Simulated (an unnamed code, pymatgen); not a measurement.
**From a powder pattern to the unit cell**

A single-phase powder gives the lines below with Co Kα1 X-rays, λ = 1.78896 Å. It contains K and F.

Calculated pattern (pymatgen): kinematic powder X-ray diffraction, neutral independent atoms without anomalous dispersion, Lorentz-polarisation factor of an unpolarised beam without monochromator, no thermal factor. Listed are lines of intensity 1 or more between 0° and 70°, the first 20.

| 2θ (°) | I |
| --- | --- |
| 10.611 | 100.0 |
| 18.432 | 16.5 |
| 21.315 | 39.7 |
| 28.322 | 41.6 |
| 30.167 | 31.3 |
| 32.211 | 7.6 |
| 35.584 | 25.5 |
| 38.950 | 17.7 |
| 40.363 | 8.6 |
| 43.301 | 42.9 |
| 43.415 | 12.4 |
| 48.749 | 38.0 |
| 52.551 | 1.1 |
| 56.168 | 4.2 |
| 57.433 | 14.6 |
| 58.220 | 5.0 |
| 58.496 | 1.5 |
| 58.588 | 2.2 |
| 59.366 | 2.0 |
| 61.973 | 2.8 |

Q: What are the crystal system, the lattice parameters and the possible space groups?

The lines index on hexagonal axes, where 1/d² = 4(h² + hk + k²)/(3a²) + l²/c². Least squares over the listed lines gives 4/(3a²) = 0.010687 and 1/c² = 0.073951 Å⁻².

| 2θ (°) | 1/d² obs | hkl | 1/d² calc |
| --- | --- | --- | --- |
| 10.611 | 0.01069 | 100 | 0.01069 |
| 18.432 | 0.03206 | 110 | 0.03206 |
| 21.315 | 0.04275 | 200 | 0.04275 |
| 28.322 | 0.07481 | 210 | 0.07481 |
| 30.167 | 0.08464 | 101 | 0.08464 |
| 32.211 | 0.09618 | 300 | 0.09618 |
| 35.584 | 0.11670 | 201 | 0.11670 |
| 38.950 | 0.13892 | 310 | 0.13892 |
| 40.363 | 0.14876 | 211 | 0.14876 |
| 43.301 | 0.17013 | 301 | 0.17013 |
| 43.415 | 0.17098 | 400 | 0.17098 |
| 48.749 | 0.21288 | 311 | 0.21288 |
| 52.551 | 0.24494 | 401 | 0.24494 |
| 56.168 | 0.27699 | 321 | 0.27700 |
| 57.433 | 0.28854 | 330 | 0.28854 |
| 58.220 | 0.29580 | 002 | 0.29580 |
| 58.496 | 0.29837 | 411 | 0.29837 |
| 58.588 | 0.29922 | 420 | 0.29922 |
| 59.366 | 0.30649 | 102 | 0.30649 |
| 61.973 | 0.33128 | 510 | 0.33128 |

Cell: a = 11.1699 Å, c = 3.6773 Å; volume 397.3 Å³.

In the true structure no condition holds for general hkl: the lattice is primitive. Further conditions: hhl: l=2n (conditions on zones mark glide planes, those on rows screw axes). Absences alone leave P31c, P-31c, P6_3mc, P-62c and P6_3/mmc; intensities must choose among them.

The lines alone don't give the cell's content. In the model, 2 formula units of K3F fill the cell, 49.7 Å³ a site, density 1.14 g/cm³.

The pattern was computed from this structure, K₃F, P6_3/mmc (no. 194):

```csv
site,atom,x,y,z
6h,K,0.2287,0.4574,1/4
2d,F,1/3,2/3,3/4
```

A made-up structure: cell and coordinates come from a r2SCAN relaxation of a made-up starting structure.

Measured cost of the runs behind these results (K3F), all on 4 threads of Intel Xeon Platinum 8581C at 2.10GHz (Emerald Rapids), shared host:

| program | run | level | atoms | k-mesh | cutoff | wall time |
| --- | --- | --- | --- | --- | --- | --- |
| pymatgen | X-ray powder pattern | – | – | – | – | 1.5 s |
| unnamed code | cell relaxation | r2SCAN | 8 | 4×4×4 | 500 eV | 2.5 min |

[Logs are printed without paths, hosts, clocks, repeated set-up lines and the standing remarks that a program may print on its own settings, such as how far it seeks lower states.]

[A formula made up here can match a known compound.]
